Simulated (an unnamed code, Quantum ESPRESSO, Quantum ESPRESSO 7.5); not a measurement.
## 1T-ZnCl2, 1 layer in a field-effect set-up

Aim: where the induced charge goes and how the bands change when 1T-ZnCl2, 1 layer is doped by a gate.

Method: plane-wave DFT, LDA, GBRV ultrasoft pseudopotentials (geometry by the unnamed code with PAW datasets; geometry under PBE), in Quantum ESPRESSO 7.5.

### 1. Set-up

The cell holds 3 atoms: 2 Cl and 1 Zn. Cell: a = 3.064 Å, b = 3.064 Å, c = 24.612 Å, α = 90.0°, β = 90.0°, γ = 120.0°. It derives from ZnCl2. Vacuum lies along c.

Structure file:

```cif
data_structure
_symmetry_space_group_name_H-M 'P 1'
_symmetry_Int_Tables_number 1
_cell_length_a 3.0644
_cell_length_b 3.0644
_cell_length_c 24.6118
_cell_angle_alpha 90.000
_cell_angle_beta 90.000
_cell_angle_gamma 120.000
_cell_volume 200.15
loop_
_atom_site_label
_atom_site_type_symbol
_atom_site_fract_x
_atom_site_fract_y
_atom_site_fract_z
_atom_site_occupancy
Cl1 Cl 0.66667 0.33333 0.44694 1
Zn2 Zn 0.00000 0.00000 0.50000 1
Cl3 Cl 0.33333 0.66667 0.55306 1
```

This sheet is a model structure: its symmetry is held, and its stability is not tested here.

### 2. Relaxation with the unnamed code

The geometry comes first, from a plane-wave PAW code, so that the later runs on this slab share one structure.

The input, input.yaml:

```yaml
crystal:
  lattice:
    - [3.064394, 0.0, 0.0]
    - [-1.532197, 2.6538430512, 0.0]
    - [0.0, 0.0, 24.6118428776]
  atoms:
    - { symbol: Cl, position: [0.6666666667, 0.3333333333, 0.446939307] }
    - { symbol: Zn, position: [0.0, 0.0, 0.5] }
    - { symbol: Cl, position: [0.3333333333, 0.6666666667, 0.553060693] }
kpoints:
  mp_grid: { grid: [12, 12, 1] }
hamiltonian:
  xc: pbe
scf:
  occupations: { method: fermi_dirac, width: 0.05 }
  convergence: { dr2_threshold: 1.0e-08 }
efield:
  axis: 3
  dipole_correction: true
  ramp_position: 0.97
  ramp_width: 0.04
relax:
  f_tol: 0.01
  cell: { fix: [c, alpha, beta] }
output:
  write_potential: true
  write_density: true
  volumetric_format: npy
```

Run with:

```
dft run input.yaml --threads 4 --pin off --max-ram 8192MiB --backend cpu --events-out ev --progress --plain --runs-dir out
```

Numbers of over 12 decimals in the logs are rounded to 6 here.

Log:

```text
Warning: relax.cell: scf.convergence.dr2_threshold = 1e-8 eV is looser than the 3e-10 eV advised for a relaxation that steers and ends on the stress (1e-10 eV for each atom of the cell: 3). What an SCF threshold leaves in a stress goes as its square root, and in the free energy as the threshold itself, and one threshold admits the most on a small cell: [figures from the program's tests cut] Set scf.convergence.dr2_threshold to 3e-10 eV or tighter. The threshold is an SCF's pass mark: one that does not reach it within its budget of iterations ends unconverged, or closes short of it on a stop that the run arms, and scf.convergence.dr2_threshold's page says what that costs each kind of run
Engine: dft, aarch64-unknown-linux-gnu
Pseudopotentials: kind: paw
Pseudopotential: Cl, paw, valence charge 7, recommended cutoff 420 eV (normal), Cl.paw
Pseudopotential: Zn, paw, valence charge 12, recommended cutoff 420 eV (normal), Zn.paw
Functional definition: PBE
  parameter kappa = 0.804
  parameter beta = 0.066725
  exchange = pbe_x(kappa = kappa, mu = beta*pi^2/3)
  correlation = pbe_c(beta = beta)
Crystal: 3 atoms, lattice volume = 200.154 Å³
Basis set: ecut = 420 eV, 3887 PW (Γ), exchange–correlation on 48×48×360 points (8 copies of the dense FFT grid, shifted against one another)
Bands: 17, of which v1, the nominal top of the filled ones, is band 13 counted from 1 (12 counted from 0)
Symmetry: 6 space group operations
k-points: 19 of 144 (time reversal used)
Non-local potential: Cl, projectors of the file, l = 0: 2, l = 1: 2, l = 2: 2
Non-local potential: Zn, projectors of the file, l = 0: 2, l = 1: 2, l = 2: 3, l = 3: 1
PAW form: soft (Blöchl's): semilocal exchange-correlation on the pseudo side does not see the compensation charge
PAW one-centre angular grid: Cl, 110 points (default); XC on 64 Gauss nodes
PAW one-centre angular grid: Zn, 590 points (default); XC on 64 Gauss nodes
Initial density: superposition of atomic densities (neutral atoms: chi_scale 0, normalization atom), corrected by the library's trained network
Initial wavefunctions: pseudopotential atomic-orbital guess
Functional: x = pbe(κ = 0.804, μ = 0.219515), c = pbe(β = 0.066725)
SCF iter   1: F=—  HF=-5479.040472 eV  |F-HF|=—  |Δ(HF+E_count)|=         —  Δρ=2.90e-3  dr2=2.21e-2  ethr=1.77e-3  p=0.000 e·Å  D=2.42e-6 V/Å  ΔV_dip=-0.00 eV  dr2_dipole=2.51e-10  V_vac-E_F(+/−)=3.76/3.76 eV  ⟨swp⟩=10.6  Hψ=2679  notcnv=0
efield: sawtooth ramp at fractional position 0.9700 (set: `efield.ramp_position`, or a place that a band, a saddle search or an elastic batch's reference lends), width 0.0400; the density the first Hamiltonian is built on has a dipole p = 0.000 e·Å; the dipole correction subtracts the counter field D = 2.42e-6 V/Å, which shifts the + side's vacuum level by -0.00 eV against the − side's; the planar-averaged density in the ramp window peaks in size at 4.0e-6 e/Å³
preconditioner: auto → none  [insulator: Δε(μ)=4.676 eV  Ē_g=13.456 eV  σ=0.050 eV  W_gap=1.00  n_scr=14 (ndim 8)  ℏωp=13.4 eV  f_vac=0.748  D(μ)=0.00/eV (n_scr^D=0)  ε∞_Penn≈2.0]
SCF iter   2: F=—  HF=-5479.037924 eV  |F-HF|=—  |Δ(HF+E_count)|=   2.55e-3  Δρ=1.80e-3  dr2=1.47e-2  ethr=8.51e-5  p=-0.000 e·Å  D=-8.23e-6 V/Å  ΔV_dip=0.00 eV  dr2_dipole=2.58e-10  V_vac-E_F(+/−)=4.07/4.07 eV  ⟨swp⟩=3.8  Hψ=1008  notcnv=0
SCF iter   3: F=—  HF=-5479.033325 eV  |F-HF|=—  |Δ(HF+E_count)|=   4.60e-3  Δρ=5.07e-4  dr2=3.23e-4  ethr=5.64e-5  p=-0.000 e·Å  D=-2.44e-6 V/Å  ΔV_dip=0.00 eV  dr2_dipole=6.22e-11  V_vac-E_F(+/−)=3.95/3.95 eV  ⟨swp⟩=2.2  Hψ=572  notcnv=0
SCF iter   4: F=—  HF=-5479.033468 eV  |F-HF|=—  |Δ(HF+E_count)|=   1.44e-4  Δρ=9.88e-5  dr2=5.36e-5  ethr=1.24e-6  p=0.000 e·Å  D=9.94e-6 V/Å  ΔV_dip=-0.00 eV  dr2_dipole=2.07e-10  V_vac-E_F(+/−)=3.98/3.98 eV  ⟨swp⟩=2.8  Hψ=652  notcnv=0
SCF iter   5: F=—  HF=-5479.033461 eV  |F-HF|=—  |Δ(HF+E_count)|=   7.29e-6  Δρ=4.81e-5  dr2=3.23e-6  ethr=2.06e-7  p=0.000 e·Å  D=1.84e-6 V/Å  ΔV_dip=-0.00 eV  dr2_dipole=2.82e-12  V_vac-E_F(+/−)=3.99/3.99 eV  ⟨swp⟩=2.0  Hψ=534  notcnv=0
SCF iter   6: F=—  HF=-5479.033480 eV  |F-HF|=—  |Δ(HF+E_count)|=   1.93e-5  Δρ=1.04e-5  dr2=1.76e-7  ethr=1.24e-8  p=0.000 e·Å  D=2.31e-6 V/Å  ΔV_dip=-0.00 eV  dr2_dipole=7.83e-12  V_vac-E_F(+/−)=3.99/3.99 eV  ⟨swp⟩=3.1  Hψ=735  notcnv=0
SCF iter   7: F=-5479.033481 eV  HF=-5479.033481 eV  |F-HF|=4.53e-8  |Δ(HF+E_count)|=   4.95e-7  Δρ=3.03e-6  dr2=8.56e-9  ethr=3.85e-11  p=-0.000 e·Å  D=-4.49e-7 V/Å  ΔV_dip=0.00 eV  dr2_dipole=1.08e-10  V_vac-E_F(+/−)=3.99/3.99 eV  ⟨swp⟩=9.1  Hψ=2816  notcnv=0
SCF 1 converged in 7 iterations: F = -5479.033481 eV  dr2 = 8.56e-9
  greatest PAW one-centre occupation: 0.991 electrons in one spin orbital (limit 2), on the Zn atom at site 1 (counted from 0), in its partial waves of l = 2
relax step   1: F+E_penalty+E_count = -5479.03348086 eV  Δ(F+E_penalty+E_count) = +0.000e0 eV  max|allowed force component| = 3.898e0 eV/Å  Δτ_max = 0.0000 Å  P = +10.601 GPa  Ω = 200.154 Å³  fix = [c, alpha, beta]  reactions: c +8.150 GPa  (7 SCF iters, accepted)
Crystal: 3 atoms, lattice volume = 220.130 Å³
Basis set: ecut = 420 eV, 4379 PW (Γ), exchange–correlation on 48×48×360 points (8 copies of the dense FFT grid, shifted against one another)
Initial density: handed on by an earlier stage of this run
Initial wavefunctions: those handed on with the density
iter 1 solved again at ethr=1.90e-4 eV; its pass at ethr=3.10e-3 eV (dr2=4.93e-2 eV) is discarded
SCF iter   1: F=—  HF=-5480.502970 eV  |F-HF|=—  |Δ(HF+E_count)|=         —  Δρ=3.65e-3  dr2=4.92e-2  ethr=1.90e-4  p=-0.000 e·Å  D=-6.59e-7 V/Å  ΔV_dip=0.00 eV  dr2_dipole=1.51e-10  V_vac-E_F(+/−)=4.33/4.33 eV  ⟨swp⟩=1.3  Hψ=2520  notcnv=0
efield: sawtooth ramp at fractional position 0.9700 (set: `efield.ramp_position`, or a place that a band, a saddle search or an elastic batch's reference lends), width 0.0400; the density the first Hamiltonian is built on has a dipole p = -0.000 e·Å; the dipole correction subtracts the counter field D = -6.59e-7 V/Å, which shifts the + side's vacuum level by +0.00 eV against the − side's; the planar-averaged density in the ramp window peaks in size at 3.7e-6 e/Å³
preconditioner: auto → none  [insulator: Δε(μ)=4.650 eV  Ē_g=12.886 eV  σ=0.050 eV  W_gap=1.00  n_scr=14 (ndim 8)  ℏωp=12.8 eV  f_vac=0.744  D(μ)=0.00/eV (n_scr^D=0)  ε∞_Penn≈2.0]
[...]
relax step   8: F+E_penalty+E_count = -5481.28702562 eV  Δ(F+E_penalty+E_count) = -2.493e-3 eV  max|allowed force component| = 2.461e-3 eV/Å  Δτ_max = 0.0104 Å  P = +0.033 GPa  Ω = 275.321 Å³  energy of the carried Pulay correction = -2.614e-4 eV  fix = [c, alpha, beta]  reactions: c +0.004 GPa  (7 SCF iters, accepted)
Basis set: ecut = 420 eV, 5291 PW (Γ), exchange–correlation on 50×50×360 points (8 copies of the dense FFT grid, shifted against one another)
iter 1 solved again at ethr=3.04e-6 eV; its pass at ethr=3.10e-3 eV (dr2=7.90e-4 eV) is discarded
SCF iter   1: F=—  HF=-5481.285724 eV  |F-HF|=—  |Δ(HF+E_count)|=         —  Δρ=7.33e-5  dr2=3.64e-7  ethr=3.04e-6  p=-0.000 e·Å  D=-1.29e-6 V/Å  ΔV_dip=0.00 eV  dr2_dipole=3.71e-10  V_vac-E_F(+/−)=5.56/5.56 eV  ⟨swp⟩=3.2  Hψ=3309  notcnv=0
efield: sawtooth ramp at fractional position 0.9700 (set: `efield.ramp_position`, or a place that a band, a saddle search or an elastic batch's reference lends), width 0.0400; the density the first Hamiltonian is built on has a dipole p = -0.000 e·Å; the dipole correction subtracts the counter field D = -1.29e-6 V/Å, which shifts the + side's vacuum level by +0.00 eV against the − side's; the planar-averaged density in the ramp window peaks in size at 2.9e-6 e/Å³
eigensolver tolerance schedule: the retry pair's looser diagonalisation over-reported the residual by 2168.35 of it (diagonalisation noise at an unbounded share of the residual, at the tolerance the schedule requests for it); recorded, not acted on — ethr = c·dr2/N_el stays at c = 1.0e-1
preconditioner: auto → none  [insulator: Δε(μ)=4.483 eV  Ē_g=12.225 eV  σ=0.050 eV  W_gap=1.00  n_scr=14 (ndim 8)  ℏωp=11.4 eV  f_vac=0.747  D(μ)=0.00/eV (n_scr^D=0)  ε∞_Penn≈1.9]
SCF iter   2: F=—  HF=-5481.286717 eV  |F-HF|=—  |Δ(HF+E_count)|=   9.93e-4  Δρ=3.89e-5  dr2=3.34e-7  ethr=1.40e-9  p=0.000 e·Å  D=9.75e-6 V/Å  ΔV_dip=-0.00 eV  dr2_dipole=6.49e-10  V_vac-E_F(+/−)=5.56/5.56 eV  ⟨swp⟩=3.2  Hψ=830  notcnv=0
SCF iter   3: F=—  HF=-5481.287117 eV  |F-HF|=—  |Δ(HF+E_count)|=   4.00e-4  Δρ=1.59e-5  dr2=4.31e-8  ethr=1.28e-9  p=-0.000 e·Å  D=-6.72e-6 V/Å  ΔV_dip=0.00 eV  dr2_dipole=1.69e-9  V_vac-E_F(+/−)=5.56/5.56 eV  ⟨swp⟩=2.1  Hψ=537  notcnv=0
SCF iter   4: F=—  HF=-5481.287281 eV  |F-HF|=—  |Δ(HF+E_count)|=   1.63e-4  Δρ=2.21e-6  dr2=1.86e-8  ethr=1.66e-10  p=0.000 e·Å  D=1.49e-5 V/Å  ΔV_dip=-0.00 eV  dr2_dipole=2.14e-9  V_vac-E_F(+/−)=5.56/5.56 eV  ⟨swp⟩=3.4  Hψ=714  notcnv=0
iter 5 met the thresholds in force, and the SCF goes on: an eigenvalue changes by 18.57 meV, over its tolerance of 3.16 meV (output.eigenvalues, Limitations)
SCF iter   5: F=-5481.287289 eV  HF=-5481.287284 eV  |F-HF|=4.58e-6  |Δ(HF+E_count)|=   3.31e-6  Δρ=1.27e-6  dr2=1.24e-9  ethr=3.85e-11  p=0.000 e·Å  D=8.00e-7 V/Å  ΔV_dip=-0.00 eV  dr2_dipole=1.19e-10  V_vac-E_F(+/−)=5.56/5.56 eV  ⟨swp⟩=14.7  Hψ=2699  notcnv=0
iter 6 met the thresholds in force, and the SCF goes on: an eigenvalue changes by 11.27 meV, over its tolerance of 3.16 meV (output.eigenvalues, Limitations)
SCF iter   6: F=-5481.287289 eV  HF=-5481.287287 eV  |F-HF|=1.80e-6  |Δ(HF+E_count)|=   2.78e-6  Δρ=6.30e-7  dr2=2.34e-10  ethr=4.77e-12  p=0.000 e·Å  D=4.39e-6 V/Å  ΔV_dip=-0.00 eV  dr2_dipole=1.36e-11  V_vac-E_F(+/−)=5.56/5.56 eV  ⟨swp⟩=7.5  Hψ=2255  notcnv=0
Mixer restart at iter 6: flushing history
SCF iter   7: F=-5481.287289 eV  HF=-5481.287289 eV  |F-HF|=1.36e-9  |Δ(HF+E_count)|=   1.80e-6  Δρ=3.12e-7  dr2=1.21e-9  ethr=1.00e-12  p=0.000 e·Å  D=1.65e-7 V/Å  ΔV_dip=-0.00 eV  dr2_dipole=1.82e-10  V_vac-E_F(+/−)=5.56/5.56 eV  ⟨swp⟩=7.8  Hψ=2405  notcnv=0
SCF 9 converged in 7 iterations: F = -5481.287289 eV  dr2 = 1.21e-9
relax step   9: F+E_penalty+E_count = -5481.28728851 eV  Δ(F+E_penalty+E_count) = -2.629e-4 eV  max|allowed force component| = 2.372e-3 eV/Å  Δτ_max = 0.0000 Å  P = +0.033 GPa  Ω = 275.321 Å³  fix = [c, alpha, beta]  reactions: c +0.004 GPa  stress off target by 4.72e-2 GPa on what of the cell is left free  SCF on the basis re-selected at this cell (its energy is not comparable with the rows above)  (7 SCF iters)
basis re-selected at this cell: Δ(F+E_penalty+E_count) = -2.629e-4 eV, ΔP = -0.000 GPa vs the last step (what re-selecting the basis moved, of the pressure what is left beyond the Pulay correction that the steps carried, after the strain that the cell walked since its last selection, with what the two solves' SCF thresholds leave and, on support functions, any second-order correction that the steps lacked; it is no measure of the basis error at this ecutwfc). The dense FFT grid was sized anew with the basis: this SCF ran on 25×25×180 points, the steps before it on 24×24×180, so part of this shift can come from that change (see relax.cell in the input reference). [rest of the remark cut]
SCF converged after 7 iterations
an eigenvalue changed by more than its tolerance at an iteration that met the thresholds in force, so the SCF went on 2 times, its first undamped step at iteration 6: the last check found none over its tolerance
Free energy (F): -5481.287289 eV
Harris-Foulkes:  -5481.287289 eV  (|F-HF|=1.36e-9)
Internal energy: -5481.287289 eV  (E = F + TS)
E sigma→0 (E₀):  -5481.287289 eV
Fermi energy:    -3.031250 eV
Dipole field:    D = 0.000016 V/Å  (p = 0.000024 e·Å, saw-weighted, corrected)
Work function:   Φ+ = 5.5616 eV   Φ− = 5.5620 eV
Levels:          The Fermi level and band energies are counted from a zero that moves with the ramp; work functions are not
--- Per-component energies (eV) ---
  E_band       = -257.723920
  E_kinetic    = 452.052563
  E_local      = -18190.309676  (includes V_loc(G=0)·N_el)
  E_nonlocal   = 676.593273
  E_hartree    = 8748.673426
  E_xc         = -349.495976
  E_vxc        = -293.585247  (∫ρ·V_xc dr)
  E_paw        = -3151.786812  (= ΣΔE_a)
  E_vpaw       = -399.820195  (= ΣTr[D̂ρ^β])
  E_aug_tail   = -0.000182  (compensation charges beyond the density's cutoff)
  E_efield     = 0.000000  (sawtooth field / dipole correction)
  E_vefield    = -0.000100  (∫n·V_field dr)
  E_ewald      = 6332.986095
  E_smearing   = -0.000000  (= −TS)
  E_closure    = -0.000000  (closes the sum)
  Σ components = -5481.287289   (vs F -5481.287289, Δ=0.00e0)
--- Forces (eV/Å), atoms counted from 1 ---
  atom   1  Cl    -0.00000000    -0.00000000    -0.00235964
  atom   2  Zn    -0.00000000    -0.00000000    -0.00001333
  atom   3  Cl     0.00000000     0.00000000     0.00237114
  max |Σ_I F_I| component: 1.82e-6 eV/Å
--- Stress (GPa, compression-positive) ---
        0.047227       0.000000      -0.000000
        0.000000       0.047227      -0.000000
       -0.000000      -0.000000       0.003732
  P = ⅓ Tr σ = 0.0327 GPa (0.327 kbar)
--- Band table (eV; the first three rows and the last of 19) ---
  k-point 0: bands = [... 9 lower, -5.7647, -5.7647, -5.3550, -5.3550, -0.8643, 1.1941, 2.2334, 2.2944]
  k-point 1: bands = [... 9 lower, -5.9906, -5.8612, -5.5314, -5.3471, -0.6400, 1.4771, 2.3309, 2.3367]
  k-point 2: bands = [... 9 lower, -6.0935, -5.9760, -5.9210, -5.3510, -0.2083, 1.9426, 2.4738, 2.6426]
  k-point 18: bands = [... 9 lower, -7.7667, -7.4254, -5.7487, -5.7487, 0.0606, 3.5774, 3.5774, 4.9897]
--- Relaxed structure (7 steps of the walk, 7 accepted, 2 SCFs on fresh bases) ---
  F+E_penalty+E_count = -5481.28728851 eV   max|allowed force component| = 2.372e-3 eV/Å   (the final SCF, on the basis selected at the relaxed cell)
  cell:  # Å, volume = 275.3207 Å³
    - [3.594033, 0, 0]
    - [-1.797016, 3.112524, 0]
    - [0, 0, 24.6118428776]
  atoms:
    - { symbol: Cl, position: [0.666667, 0.333333, 0.444324] }
    - { symbol: Zn, position: [0, 0, 0.500000] }
    - { symbol: Cl, position: [0.333333, 0.666667, 0.555676] }
```

Run time: 17 s. Hardware: 4 threads of Arm Neoverse V2, shared host; peak memory 0.53 GiB; 63 s of CPU time.

Relaxation path:

```csv
step,energy less that of the first step (eV),largest force component (eV/Å),pressure (GPa),volume (Å³)
1,0.0000,3.8978,10.60,200.15
2,-1.4579,1.5264,4.82,220.13
3,-2.0153,0.5658,2.04,241.20
4,-2.2078,0.1936,0.54,263.07
5,-2.2245,0.0233,0.06,270.63
6,-2.2247,0.0018,-0.01,271.72
7*,-2.2511,0.0065,0.13,271.72
8,-2.2535,0.0025,0.03,275.32
9*,-2.2538,0.0024,0.03,275.32
```

Relaxation steps marked * repeat the geometry before them on a plane-wave basis chosen anew for their cell, so energy and pressure can jump there.

```csv
cell as run,before,after,change
a (Å),3.064,3.594,+17.3 %
b (Å),3.064,3.594,+17.3 %
```

The atoms that moved most (Å, along periodic axes as changes of fractional coordinates times the final cell, across vacuum about the mean position):

```csv
atom,dx,dy,dz,length
Cl1,0.000,0.000,-0.064,0.064
Cl3,0.000,0.000,0.064,0.064
```

The relaxed structure:

```cif
data_structure
_symmetry_space_group_name_H-M 'P 1'
_symmetry_Int_Tables_number 1
_cell_length_a 3.5940
_cell_length_b 3.5940
_cell_length_c 24.6118
_cell_angle_alpha 90.000
_cell_angle_beta 90.000
_cell_angle_gamma 120.000
_cell_volume 275.32
loop_
_atom_site_label
_atom_site_type_symbol
_atom_site_fract_x
_atom_site_fract_y
_atom_site_fract_z
_atom_site_occupancy
Cl1 Cl 0.66667 0.33333 0.44432 1
Zn2 Zn 0.00000 0.00000 0.50000 1
Cl3 Cl 0.33333 0.66667 0.55568 1
```

Read from the output:

```
free energy                                                      : -5481.2873 eV
Fermi energy                                                     : -3.031 eV
gap by band count                                                : 4.483 eV
symmetry operations                                              : 6
dipole along the normal                                          : 2.38e-5 e·Å
vacuum level at the upper face over a Fermi level inside the gap : 5.562 eV
vacuum level at the lower face over a Fermi level inside the gap : 5.562 eV
```

[end of part 1 of 8]

[Logs are printed without paths, hosts, clocks, repeated set-up lines and the standing remarks that a program may print on its own settings, such as how far it seeks lower states.]

[Hosts, paths, dates, database ids (printed as entryN), source tags and the programs' standing remarks are cut or masked in the printed files.]

[Maps of the electrostatic potential energy from the unnamed code leave out the sawtooth potential of an applied field or a dipole correction, so their vacuum need not be flat; planar profiles and work functions include it.]
